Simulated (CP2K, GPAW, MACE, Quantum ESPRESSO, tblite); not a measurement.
# Predicting plane-wave site energies from CP2K double zeta, PBE: a vacancy of Ti in random cubic perovskite-type alloy of BaTiO3 and PbTiO3 (40 atoms)

The cell holds 40 atoms: 3 Pb, 8 Ti, 24 O and 5 Ba. Its edges and angles: a = 7.978 Å, b = 7.978 Å, c = 7.978 Å, α = 90.0°, β = 90.0°, γ = 90.0°. It derives from BaTiO3 (cubic perovskite-type), repeated 2×2×2. Cubic perovskite-type BaTiO3, 2 x 2 x 2 conventional cells, 3 of 8 Ba sites given to Pb at random (x = 0.375), lattice by Vegard's rule (cell 3.989, 3.989, 3.989, 90, 90, 90); not relaxed, displaced by a Gaussian of 0.02 Å. Then the atoms were relaxed with MACE MP-0b3 medium in the fixed cell.

Calculated with Quantum ESPRESSO 7.5: PBE; plane waves, SSSP efficiency, 60/480 Ry; k-points Γ. The cheaper level is PBE; DZVP-MOLOPT-SR, GTH-PBE potentials, 800 Ry; k-points Γ. Each row is one cell with a vacancy of Ti, relaxed with MACE MP-0b3 medium; both levels solve the same cells, and energies are counted from site Ti32 at each level.

```
energy from CP2K double zeta, PBE (eV)  energy from plane waves (eV)  site
                                 0.000                             0  Ti32
                                 0.015                     -0.004660  Ti12
                                 0.043                       0.01103   Ti7
                                 0.169                             ?     ?
                                 0.433                        0.3895  Ti37
```

**Question.** Fit a straight line to the rows given and interpolate to the withheld row.

**Working.**

Take u as the energy from CP2K double zeta, PBE and v as that from plane waves.

```
   u (eV)       v (eV)
        0            0
0.0154770  -0.00466000
0.0425620    0.0110320
 0.433049     0.389506
```

With n = 4: mean u = 0.122772, mean v = 0.0989695, Σ(u − ū)² = 0.12929, Σ(u − ū)(v − v̄) = 0.12047. Slope b = 0.12047 / 0.12929 = 0.93178; intercept a = v̄ − b ū = -0.015426.

At the withheld site u = 0.1694, and v = a + b u.

Prediction at 0.169: 0.1424 eV. The run gave 0.1336 eV, so the fit is high by 0.0088 eV (6.6 % of the value).

The slope of 0.93 says that CP2K double zeta, PBE spreads the sites about as widely as plane waves do. Taken as it stands, without the line, its value misses the withheld site by 0.036 eV. Among the rows given, the largest miss of the fit is at 0.000, by 0.015 eV (3.9 % of the range of the table).

Limits: Few sites, one cell. The geometries are those of MACE MP-0b3 medium, not of DFT.

Measured cost of this study's runs, whether or not they are used above, on shared hosts:

| program | run | level | formula | atoms | k-mesh | basis | hardware | runs | wall time |
| --- | --- | --- | --- | --- | --- | --- | --- | --- | --- |
| Quantum ESPRESSO's pw.x | SCF | PBE | Ba5Ti8Pb3O24 | 40 | 1×1×1 | – | 2 MPI ranks of Arm Neoverse V1 | 1 | 2.9 min |
| Quantum ESPRESSO's pw.x | SCF | PBE | Ba5Ti7Pb3O24 | 39 | 1×1×1 | – | 2 MPI ranks of Arm Neoverse V1 | 5 | 4.9 to 5.3 min each |

[Logs are printed without paths, hosts, clocks, repeated set-up lines and the standing remarks that a program may print on its own settings, such as how far it seeks lower states.]

[Hosts, paths, dates, database ids (printed as entryN), source tags and the programs' standing remarks are cut or masked in the printed files.]
